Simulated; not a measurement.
# Simulated STM of Fe(110)-(rectangular two-atom cell)-Tl, longbridge site, part 2 of 4

Aim: Tersoff-Hamann images and vacuum spectra of Fe(110)-(rectangular two-atom cell)-Tl, longbridge site.

Plane-wave DFT, PBE-D3(BJ), built-in PAW (the session's first sound run).

So far, work function, upper face (eV): step 2 (relaxing the slab) 4.26.

## (3) Band densities for the images

This step: plane-wave DFT, PBE-D3(BJ), built-in PAW; Tersoff-Hamann images.

In the Tersoff-Hamann model the current follows the density of the states between the Fermi level and the bias, at the tip's place. That density is a faint tail, so the mesh is dense, empty bands are added and converged tightly, and narrow windows give the spectrum.

input.yaml

```yaml
crystal:
  lattice:
    - [4.058792924, 0.0, 0.0]
    - [0.0, 2.87, 0.0]
    - [0.0, 0.0, 25.5214158449]
  atoms:
    - { symbol: Fe, position: [0.0, 0.0, 0.3330536226], spin: 2.5 }
    - { symbol: Fe, position: [0.5, 0.5, 0.3330536226], spin: 2.5 }
    - { symbol: Fe, position: [0.0, 0.5, 0.4125710159], spin: 2.5 }
    - { symbol: Fe, position: [0.5, 0.0, 0.4125710159], spin: 2.5 }
    - { symbol: Fe, position: [0.0, 0.0, 0.4897082991], spin: 2.5 }
    - { symbol: Fe, position: [0.5, 0.5, 0.4905300852], spin: 2.5 }
    - { symbol: Fe, position: [0.0, 0.5, 0.5651261202], spin: 2.5 }
    - { symbol: Fe, position: [0.5, 0.0, 0.5679671867], spin: 2.5 }
    - { symbol: Tl, position: [0.0, 0.0, 0.6617781753] }
magnetization:
  spin_polarized: true
kpoints:
  mp_grid: { grid: [16, 20, 1] }
hamiltonian:
  xc: pbe
  dispersion: d3bj
scf:
  occupations: { method: fermi_dirac, width: 0.05 }
  convergence: { dr2_threshold: 1.0e-09 }
  n_extra_bands: 20
efield:
  axis: 3
  dipole_correction: true
  ramp_position: 0.97
  ramp_width: 0.06
output:
  band_densities:
    - { e_range: [-0.05, 0] }
    - { e_range: [-0.4, 0] }
    - { e_range: [-1.2, 0] }
    - { e_range: [0, 0.05] }
    - { e_range: [0, 0.4] }
    - { e_range: [0, 1.2] }
    - { e_range: [-2.0, -1.8] }
    - { e_range: [-1.8, -1.6] }
    - { e_range: [-1.6, -1.4] }
    - { e_range: [-1.4, -1.2] }
    - { e_range: [-1.2, -1.0] }
    - { e_range: [-1.0, -0.8] }
    - { e_range: [-0.8, -0.6] }
    - { e_range: [-0.6, -0.4] }
    - { e_range: [-0.4, -0.2] }
    - { e_range: [-0.2, 0.0] }
    - { e_range: [0.0, 0.2] }
    - { e_range: [0.2, 0.4] }
    - { e_range: [0.4, 0.6] }
    - { e_range: [0.6, 0.8] }
    - { e_range: [0.8, 1.0] }
    - { e_range: [1.0, 1.2] }
    - { e_range: [1.2, 1.4] }
    - { e_range: [1.4, 1.6] }
    - { e_range: [1.6, 1.8] }
    - { e_range: [1.8, 2.0] }
  band_residual_tolerance: 0.0001
  dos: { projected: true, e_range: [-5, 4] }
  write_potential: true
  write_density: true
  volumetric_format: npy
```

Started as:

```bash
dft run input.yaml --threads 4 --pin off --max-ram 12288MiB --backend cpu --events-out ev --progress --plain --runs-dir out
```

Numbers of over 12 decimals in the logs are rounded to 6 here.

The log of the run:

```text
Warning: the band count 91 (scf.n_extra_bands) hosts the net moment |M| = 20.0000 μB (N_el = 141) but caps the reachable moment at 2·n_bands − N_el = 41.0000 μB, below the 97 bands that the automatic rule leaves for it — a moment growing past the seed, or the majority channel's smearing tail, pins there with fewer empty majority states than that count leaves; raise or omit scf.n_extra_bands unless the cap is intended
[...]
Crystal: 9 atoms, lattice volume = 297.292 Å³
Basis set: ecut = 420 eV, 5809 PW (Γ)
Bands: 91, of which v1, the nominal top of the filled ones, is band 71 counted from 1 (70 counted from 0)
Symmetry: 4 space group operations
k-points: 99 of 320
[...]
Starting moments: Σ|m| = 20 μB on 8 of 9 sites
[...]
SCF iter   1: F=—  HF=-47285.584292 eV  |F-HF|=—  |Δ(HF+E_count)|=         —  Δρ=3.92e-2 (↑1.96e-2 ↓3.92e-2)  dr2=3.87e1  dr2_m=1.42e0  M=19.227 μB ∫|m|=19.467 μB  β_m=1.00  ethr=3.10e-3  p=0.000 e·Å  D=1.82e-6 V/Å  ΔV_dip=-0.00 eV  dr2_dipole=5.20e0  V_vac-E_F(+/−)=7.30/7.31 eV  ⟨swp⟩=9.5  Hψ=88681  notcnv=0  defer=88
[...]
SCF iter  18: F=-47287.390031 eV  HF=-47287.390031 eV  |F-HF|=1.96e-10  |Δ(HF+E_count)|=  3.64e-11  Δρ=1.02e-7 (↑9.01e-8 ↓1.02e-7)  dr2=8.76e-11  dr2_m=8.79e-12  M=19.554 μB ∫|m|=20.597 μB  ethr=1.00e-12  p=0.029 e·Å  D=1.77e-2 V/Å  ΔV_dip=-0.45 eV  dr2_dipole=4.65e-12  V_vac-E_F(+/−)=4.28/4.73 eV  ⟨swp⟩=2.6  Hψ=41118  notcnv=0
SCF 1 converged in 18 iterations: F = -47287.390031 eV  dr2 = 8.76e-11
[...]
NSCF: frozen V_eff on 96 k-points
efield: sawtooth ramp at fractional position 0.9700 (kept from the solve that this one continues, or follows in the run), width 0.0600; the density the first Hamiltonian is built on has a dipole p = 0.029 e·Å; the dipole correction subtracts the counter field D = 1.77e-2 V/Å, which shifts the + side's vacuum level by -0.45 eV against the − side's; the planar-averaged density in the ramp window peaks in size at 2.1e-5 e/Å³
SCF converged after 18 iterations
Magnetization: 19.5538 μB (80.2769 up, 60.7231 down)
Absolute magnetization: 20.5988 μB (∫|ρ↑−ρ↓|, with the PAW one-centre terms)
[...]
Per-site moments (μB) at R_I (Å): [(2.671557, 1.025266), (2.673346, 1.025266), (2.385015, 1.004911), (2.421911, 1.011915), (2.283014, 0.990341), (2.389153, 1.007464), (2.353086, 0.990341), (2.542116, 1.007464), (-0.020591, 1.177167)]
Free energy (F): -47287.390031 eV
[...]
Internal energy: -47287.312870 eV  (E = F + TS)
E sigma→0 (E₀):  -47287.351450 eV
Entropy (-TS):   -0.077161 eV (-8.573 meV/atom)
Fermi energy:    4.050252 eV
Dipole field:    D = 0.017750 V/Å  (p = 0.029163 e·Å, saw-weighted, corrected)
Work function:   Φ+ = 4.2780 eV   Φ− = 4.7310 eV
[...]
--- Band table (eV; the first three rows and the last of 198) ---
  k-point 0 ↑: bands = [... 67 lower, 2.9089, 2.9105, 2.9373, 3.0121, 3.0126, 3.0998, 3.2470, 3.2932, ... 16 higher]
  k-point 1 ↑: bands = [... 67 lower, 2.8980, 2.9133, 2.9250, 3.0097, 3.0262, 3.0646, 3.1014, 3.5343, ... 16 higher]
  k-point 2 ↑: bands = [... 67 lower, 2.8908, 2.8942, 2.9362, 3.0034, 3.0068, 3.0622, 3.1058, 3.4334, ... 16 higher]
  k-point 98 ↓: bands = [... 67 lower, 5.6093, 5.6424, 5.6765, 5.7168, 5.7264, 6.0801, 6.0882, 6.1379, ... 16 higher]
--- Band densities, each state counted as filled ---
  window                                       electrons  max residual (eV)  cut levels
  e_range: [-0.05, 0]                0.250000 + 0.196875             3.9e-6           0
  e_range: [-0.4, 0]                 2.903125 + 2.690625             3.9e-6           0
  e_range: [-1.2, 0]               12.450000 + 10.231250             4.4e-6           0
  e_range: [0, 0.05]                 0.168750 + 0.212500             3.1e-6           0
  e_range: [0, 0.4]                  0.909375 + 1.665625             9.7e-6           0
  e_range: [0, 1.2]                  2.181250 + 6.121875             3.3e-5           0
  e_range: [-2, -1.8]                1.159375 + 0.768750             2.9e-6           0
  e_range: [-1.8, -1.6]              1.634375 + 0.718750             2.9e-6           0
  e_range: [-1.6, -1.4]              1.993750 + 1.512500             2.9e-6           0
  e_range: [-1.4, -1.2]              2.837500 + 1.853125             3.0e-6           0
  e_range: [-1.2, -1]                3.768750 + 2.090625             2.9e-6           0
  e_range: [-1, -0.8]                3.134375 + 1.868750             2.8e-6           0
  e_range: [-0.8, -0.6]              1.487500 + 1.881250             2.8e-6           0
  e_range: [-0.6, -0.4]              1.156250 + 1.700000             2.8e-6           0
  e_range: [-0.4, -0.2]              1.415625 + 1.637500             2.8e-6           0
  e_range: [-0.2, 0]                 1.487500 + 1.053125             3.9e-6           0
  e_range: [0, 0.2]                  0.478125 + 0.781250             3.8e-6           0
  e_range: [0.2, 0.4]                0.431250 + 0.884375             9.7e-6           0
  e_range: [0.4, 0.6]                0.231250 + 0.868750             1.9e-5           0
  e_range: [0.6, 0.8]                0.381250 + 0.884375             3.3e-5           0
  e_range: [0.8, 1]                  0.362500 + 1.275000             2.8e-5           0
  e_range: [1, 1.2]                  0.296875 + 1.428125             2.9e-5           0
  e_range: [1.2, 1.4]                0.365625 + 1.818750             1.8e-5           0
  e_range: [1.4, 1.6]                0.200000 + 2.412500             1.4e-5           0
  e_range: [1.6, 1.8]                0.409375 + 2.556250             1.3e-5           0
  e_range: [1.8, 2]                  0.281250 + 2.618750             5.2e-6           0
```

Elapsed: 10 min, on 4 threads of Arm Neoverse V1, shared host; peak memory 4.8 GiB; 39 min of CPU time.

This step gave:

```
energy at zero smearing        : -47287.3515 eV
total moment                   : 19.55 μB
work function, upper face      : 4.278 eV
work function, lower face      : 4.731 eV
dipole along the normal        : 0.02916 e·Å
decay constant at -0.05 V      : 1.095 Å⁻¹
decay constant at -0.4 V       : 1.131 Å⁻¹
decay constant at -1.2 V       : 1.155 Å⁻¹
decay constant at +0.05 V      : 1.054 Å⁻¹
decay constant at +0.4 V       : 1.090 Å⁻¹
decay constant at +1.2 V       : 1.058 Å⁻¹
step between the vacuum levels : -0.4530 eV
```

Tip height over the top atom over a1 and a2. Constant current at the density 6.026e-06 e/Å^3, sample bias +0.05 V, tip polarisation 0.4 along the up spin.

Values in Å, 12 rows by 16 columns, each cell a mean:
```
3.57 3.57 3.55 3.53 3.51 3.48 3.46 3.44 3.44 3.45 3.47 3.50 3.52 3.54 3.56 3.57
3.57 3.56 3.55 3.53 3.50 3.48 3.45 3.44 3.44 3.45 3.46 3.49 3.52 3.54 3.56 3.57
3.56 3.55 3.54 3.52 3.50 3.47 3.45 3.43 3.43 3.44 3.46 3.48 3.51 3.53 3.55 3.56
3.55 3.54 3.53 3.51 3.49 3.46 3.44 3.43 3.42 3.43 3.45 3.47 3.50 3.52 3.54 3.55
3.54 3.53 3.52 3.50 3.48 3.46 3.43 3.42 3.42 3.43 3.44 3.47 3.49 3.51 3.53 3.54
3.54 3.53 3.52 3.50 3.48 3.45 3.43 3.42 3.42 3.42 3.44 3.46 3.49 3.51 3.52 3.53
3.54 3.53 3.52 3.50 3.48 3.45 3.43 3.42 3.42 3.42 3.44 3.46 3.49 3.51 3.53 3.54
3.54 3.54 3.53 3.51 3.48 3.46 3.44 3.42 3.42 3.43 3.45 3.47 3.49 3.52 3.53 3.54
3.55 3.55 3.54 3.52 3.49 3.47 3.44 3.43 3.43 3.44 3.45 3.48 3.50 3.53 3.54 3.55
3.57 3.56 3.55 3.53 3.50 3.48 3.45 3.44 3.43 3.44 3.46 3.49 3.51 3.54 3.55 3.56
3.57 3.57 3.55 3.53 3.51 3.48 3.46 3.44 3.44 3.45 3.47 3.49 3.52 3.54 3.56 3.57
3.58 3.57 3.56 3.54 3.51 3.48 3.46 3.45 3.44 3.45 3.47 3.50 3.52 3.55 3.56 3.57
```
Columns: a1 from 0 to 0.967; rows upwards: a2 from 0 to 0.95.

Tip height over the top atom over a1 and a2. Constant current at the density 4.675e-05 e/Å^3, sample bias +0.4 V, tip polarisation 0.4 along the up spin.

Ten even steps from '0' (3.36 Å) to '9' (3.61 Å):
```
999988766543322222334566788999
999988766543222122234566788999
999887765443221112234456778899
998887765433211111233456778889
888877655432211111223455677888
888776654332110001123345667788
887776554322100000122345567778
777766544321100000112344566777
777766543321000000012334566777
777665543321000000012334556677
777766543321000000012334566777
777766544321100000112344566777
887776554322100000122345567778
888776654332110001123345667788
888877655432211111223455677888
998887765433211111233456778889
999887765443221112234456778899
999988766543222122234566788999
999988766543322222334566788999
999988776543322222334567788999
```
Columns: a1 from 0 to 0.967; rows upwards: a2 from 0 to 0.95.

Tip height over the top atom over a1 and a2. Constant current at the density 5.799e-06 e/Å^3, sample bias -0.05 V, tip polarisation 0.4 along the up spin.

Values in Å, 12 rows by 16 columns, each cell a mean:
```
3.61 3.60 3.58 3.55 3.51 3.46 3.43 3.40 3.39 3.41 3.44 3.48 3.53 3.56 3.59 3.61
3.60 3.59 3.57 3.54 3.50 3.46 3.42 3.39 3.39 3.40 3.44 3.48 3.52 3.56 3.58 3.60
3.59 3.58 3.56 3.53 3.49 3.45 3.41 3.38 3.38 3.39 3.43 3.47 3.51 3.55 3.57 3.59
3.58 3.57 3.55 3.52 3.48 3.44 3.40 3.37 3.37 3.38 3.42 3.46 3.50 3.53 3.56 3.58
3.57 3.56 3.54 3.51 3.47 3.43 3.39 3.37 3.36 3.38 3.41 3.45 3.49 3.52 3.55 3.57
3.57 3.56 3.54 3.50 3.47 3.42 3.39 3.36 3.36 3.37 3.40 3.44 3.48 3.52 3.55 3.56
3.57 3.56 3.54 3.51 3.47 3.43 3.39 3.36 3.36 3.37 3.41 3.45 3.49 3.52 3.55 3.56
3.58 3.57 3.55 3.51 3.47 3.43 3.40 3.37 3.36 3.38 3.41 3.45 3.49 3.53 3.56 3.57
3.59 3.58 3.56 3.52 3.49 3.44 3.41 3.38 3.37 3.39 3.42 3.46 3.50 3.54 3.57 3.58
3.60 3.59 3.57 3.54 3.50 3.45 3.42 3.39 3.38 3.40 3.43 3.47 3.52 3.55 3.58 3.60
3.61 3.60 3.58 3.54 3.50 3.46 3.42 3.40 3.39 3.41 3.44 3.48 3.52 3.56 3.59 3.60
3.61 3.60 3.58 3.55 3.51 3.47 3.43 3.40 3.39 3.41 3.44 3.49 3.53 3.56 3.59 3.61
```
Columns: a1 from 0 to 0.967; rows upwards: a2 from 0 to 0.95.

Tip height over the top atom over a1 and a2. Constant current at the density 4.716e-05 e/Å^3, sample bias -0.4 V.

Values in Å, 12 rows by 16 columns, each cell a mean:
```
3.63 3.62 3.59 3.56 3.51 3.46 3.42 3.39 3.38 3.40 3.44 3.49 3.53 3.57 3.60 3.62
3.62 3.61 3.58 3.55 3.50 3.46 3.41 3.38 3.37 3.39 3.43 3.48 3.53 3.57 3.60 3.61
3.60 3.59 3.57 3.53 3.49 3.44 3.40 3.37 3.36 3.38 3.42 3.46 3.51 3.55 3.58 3.60
3.59 3.58 3.55 3.52 3.47 3.42 3.38 3.35 3.34 3.36 3.40 3.45 3.49 3.53 3.57 3.58
3.57 3.56 3.54 3.51 3.46 3.41 3.37 3.34 3.33 3.35 3.39 3.44 3.48 3.52 3.55 3.57
3.57 3.56 3.53 3.50 3.45 3.41 3.36 3.33 3.32 3.34 3.38 3.43 3.48 3.52 3.55 3.56
3.57 3.56 3.54 3.50 3.46 3.41 3.36 3.33 3.33 3.35 3.38 3.43 3.48 3.52 3.55 3.57
3.58 3.57 3.55 3.51 3.47 3.42 3.38 3.34 3.34 3.36 3.39 3.44 3.49 3.53 3.56 3.58
3.60 3.59 3.56 3.53 3.48 3.43 3.39 3.36 3.35 3.37 3.41 3.46 3.50 3.54 3.57 3.59
3.61 3.60 3.58 3.54 3.50 3.45 3.41 3.38 3.37 3.39 3.43 3.47 3.52 3.56 3.59 3.61
3.62 3.61 3.59 3.55 3.51 3.46 3.42 3.39 3.38 3.40 3.44 3.48 3.53 3.57 3.60 3.62
3.63 3.62 3.59 3.56 3.52 3.47 3.42 3.39 3.38 3.40 3.44 3.49 3.54 3.58 3.61 3.62
```
Columns: a1 from 0 to 0.967; rows upwards: a2 from 0 to 0.95.

Density over a1 and a2. Constant height 3.5 Å over the top atom, sample bias +0.05 V.

Ten even steps from '0' (5.29 × 1e-6 e/Å³) to '9' (7.56 × 1e-6 e/Å³):
```
999987655432211111223455678999
999887654432111111123445678899
999887654332111011123345678899
988876654322110001122345667888
888776544321100000112344567788
887766543321100000112334566778
777665543221000000012234556677
777665443211000000011234456677
776655433211000000011233455667
766655433211000000011233455666
776655433211000000011233455667
777665443211000000011234456677
777665543221000000012234556677
887766543321100000112334566778
888776544321100000112344567788
988876654322110001122345667888
999887654332111011123345678899
999887654432111111123445678899
999987655432211111223455678999
999987665432211111223456678999
```
Columns: a1 from 0 to 0.967; rows upwards: a2 from 0 to 0.95.

Table of local density of states 4 A over the top atom by energy, zero at the Fermi level; values in e/(Å³ eV):

| energy (eV) | mean over the cell | over Tl (atom 9) | over Fe (atom 7) |
| --- | --- | --- | --- |
| -1.90 | 8.8e-6 | 1.1e-5 | 1.0e-5 |
| -1.70 | 1.1e-5 | 1.5e-5 | 1.4e-5 |
| -1.50 | 1.5e-5 | 1.9e-5 | 1.7e-5 |
| -1.30 | 1.4e-5 | 2.1e-5 | 1.9e-5 |
| -1.10 | 2.0e-5 | 3.0e-5 | 2.7e-5 |
| -0.90 | 8.4e-5 | 1.1e-4 | 1.0e-4 |
| -0.70 | 4.0e-5 | 5.5e-5 | 5.0e-5 |
| -0.50 | 5.4e-5 | 6.9e-5 | 6.3e-5 |
| -0.30 | 4.7e-5 | 5.8e-5 | 5.3e-5 |
| -0.10 | 3.0e-5 | 3.9e-5 | 3.5e-5 |
| -0.03 | 3.5e-5 | 4.2e-5 | 3.9e-5 |
| 0.03 | 4.4e-5 | 5.0e-5 | 4.7e-5 |
| 0.10 | 3.0e-5 | 3.7e-5 | 3.3e-5 |
| 0.30 | 4.6e-5 | 5.7e-5 | 5.0e-5 |
| 0.50 | 4.0e-5 | 5.3e-5 | 4.7e-5 |
| 0.70 | 4.7e-5 | 6.1e-5 | 5.0e-5 |
| 0.90 | 6.3e-5 | 8.1e-5 | 7.0e-5 |
| 1.10 | 5.4e-5 | 6.7e-5 | 5.8e-5 |
| 1.30 | 8.0e-5 | 9.7e-5 | 8.7e-5 |
| 1.50 | 6.1e-5 | 6.8e-5 | 5.8e-5 |
| 1.70 | 1.3e-4 | 1.4e-4 | 1.3e-4 |
| 1.90 | 1.1e-4 | 1.2e-4 | 1.1e-4 |

The spin polarisation of the vacuum states at 4 A by energy, zero at the Fermi level:

| energy (eV) | mean over the cell | over Tl (atom 9) | over Fe (atom 7) |
| --- | --- | --- | --- |
| -1.90 | 0.224 | 0.464 | 0.428 |
| -1.70 | 0.653 | 0.733 | 0.700 |
| -1.50 | 0.782 | 0.799 | 0.787 |
| -1.30 | 0.367 | 0.315 | 0.260 |
| -1.10 | -0.0906 | -0.193 | -0.258 |
| -0.90 | -0.797 | -0.776 | -0.797 |
| -0.70 | -0.525 | -0.557 | -0.562 |
| -0.50 | -0.398 | -0.429 | -0.405 |
| -0.30 | -0.151 | -0.178 | -0.158 |
| -0.10 | 0.427 | 0.417 | 0.456 |
| -0.03 | 0.269 | 0.314 | 0.293 |
| 0.03 | -0.163 | -0.172 | -0.177 |
| 0.10 | -0.0349 | 0.0108 | 0.0324 |
| 0.30 | 0.128 | 0.0851 | 0.140 |
| 0.50 | 0.0432 | -0.00169 | 0.0739 |
| 0.70 | 0.295 | 0.171 | 0.237 |
| 0.90 | 0.412 | 0.335 | 0.414 |
| 1.10 | 0.179 | 0.124 | 0.209 |
| 1.30 | 0.441 | 0.389 | 0.458 |
| 1.50 | -0.0444 | -0.00654 | 0.0290 |
| 1.70 | 0.441 | 0.604 | 0.599 |
| 1.90 | -0.162 | -0.0970 | -0.127 |

States from 0 to 0.05 eV. Table of planar mean of the window's density by height over the top atom:

| height over the top atom (Å) | planar mean of the window's density (e/Å³) |
| --- | --- |
| 1.50 | 2.8e-4 |
| 1.75 | 1.9e-4 |
| 2.00 | 1.2e-4 |
| 2.25 | 7.6e-5 |
| 2.50 | 4.7e-5 |
| 2.75 | 2.9e-5 |
| 3.00 | 1.8e-5 |
| 3.25 | 1.1e-5 |
| 3.50 | 6.3e-6 |
| 3.75 | 3.8e-6 |
| 4.00 | 2.2e-6 |
| 4.25 | 1.3e-6 |
| 4.50 | 7.7e-7 |
| 4.75 | 4.5e-7 |
| 5.00 | 2.6e-7 |
| 5.25 | 1.5e-7 |
| 5.50 | 8.7e-8 |
| 5.75 | 5.0e-8 |
| 6.00 | 2.9e-8 |
| 6.25 | 1.7e-8 |
| 6.50 | 9.5e-9 |
| 6.75 | 5.4e-9 |
| 7.00 | 3.1e-9 |

Projected DOS per atom over height of the atomic layer and energy from the Fermi level. Layers: Fe2 Fe2 Fe2 Fe2 Tl from below.

Ten even steps from '0' (0.17 states/eV) to '9' (3.46 states/eV), each cell a mean:
```
00001
00001
00001
11101
45531
44341
32331
21121
10011
21120
54441
56661
99980
64550
32230
53350
44440
44430
11210
22220
01210
00000
```
Columns: height of the atomic layer (Å) from 8.5 to 16.9 (not evenly spaced); rows upwards: energy from the Fermi level (eV) from -4.97 to 3.92.

Site moment by atom:

| atom | site moment (μB) |
| --- | --- |
| Fe1 | 2.67 |
| Fe2 | 2.67 |
| Fe3 | 2.39 |
| Fe4 | 2.42 |
| Fe5 | 2.28 |
| Fe6 | 2.39 |
| Fe7 | 2.35 |
| Fe8 | 2.54 |
| Tl9 | -0.02 |

Spin density in the ca plane at fractional y = 0.000, with atoms of Fe and Tl within 0.2 Å of it.

Ten even steps from '0' (0.0 e/Å³) to '9' (5.1 e/Å³), each cell a mean:
```
02651000000025410000000000000000000000000000
00110000000001100000000000000000000000000000
00000000000000000000000000000000000000000000
00000001100000000011000000000000000000000000
00000004630000000046300000000000000000000000
00000005940000000169400000000000000000000000
00000002310000000023100000000000000000000000
00000000000000000000000000000000000000000000
00000000000000000000000000000000000000000000
01320000000012200000000000000000000000000000
03981000000028710000000000000000000000000000
```
Columns run along c (16.0 Å, from fractional 0.30 to 0.93 of the cell), rows up along a (4.1 Å). Atoms in or near the plane, at fractional coordinates: Fe at (0.33, 0.00), Fe at (0.41, 0.50), Fe at (0.49, 0.00), Fe at (0.57, 0.50), Tl at (0.66, 0.00).

Band density in the ca plane at fractional y = 0.000, with atoms of Fe and Tl within 0.2 Å of it.

Ten steps, logarithmic in the rise over the least value, from '0' (0.00 Å⁻³) to '9' (0.10 Å⁻³), each cell a mean:
```
24773100000258841000000001101100000000000000
12431000000025410001111000011100000000000000
12211001210012100011111000011000000000000000
22211113520000000134211000000000000000000000
22211237863100001378621000000000000000000000
22211247974100001389631000000000000000000000
22211125741000000256421000000000000000000000
22211102320001100012211000000000000000000000
12321001110013310001111000011000000000000000
13652100000137621000010000001100000000000000
25984100001379962000000011101100000000000000
```
Columns run along c (16.0 Å, from fractional 0.30 to 0.93 of the cell), rows up along a (4.1 Å). Atoms in or near the plane, at fractional coordinates: Fe at (0.33, 0.00), Fe at (0.41, 0.50), Fe at (0.49, 0.00), Fe at (0.57, 0.50), Tl at (0.66, 0.00).

Band density in the ca plane at fractional y = 0.000, with atoms of Fe and Tl within 0.2 Å of it.

Ten steps, logarithmic in the rise over the least value, from '0' (0.0 Å⁻³) to '9' (1.1 Å⁻³), each cell a mean:
```
25884100001268842111111011111100000000000000
23542100100125411111111000011100000000000000
22221001210012210112211100111000000000000000
22211114531000001145321100000000000000000000
22211247973100001378631100000000000000000000
22211258984100001489731100000000000000000000
22211125752100001267421100000000000000000000
22211102320011100123211100111000000000000000
22331001110013310112211100011100000000000000
24763100001137621111111001111100000000000000
36995210001379963111111011111100000000000000
```
Columns run along c (16.0 Å, from fractional 0.30 to 0.93 of the cell), rows up along a (4.1 Å). Atoms in or near the plane, at fractional coordinates: Fe at (0.33, 0.00), Fe at (0.41, 0.50), Fe at (0.49, 0.00), Fe at (0.57, 0.50), Tl at (0.66, 0.00).

By hand: a state at energy E under a flat barrier decays with κ = 0.512 √(barrier in eV) Å⁻¹. For the window at +0.05 V the mean barrier is 4.28 − (+0.03) = 4.25 eV, so κ = 1.06 Å⁻¹ for states at the zone centre; the fit gives 1.05 Å⁻¹. The two agree.

Over the biases and setpoints the corrugation runs from 0.17 to 0.35 Å.

(Part 2 of 4 ends here.)

[Logs are printed without paths, hosts, clocks, repeated set-up lines and the standing remarks that a program may print on its own settings, such as how far it seeks lower states.]

[Hosts, paths, dates, database ids (printed as entryN), source tags and the programs' standing remarks are cut or masked in the printed files.]
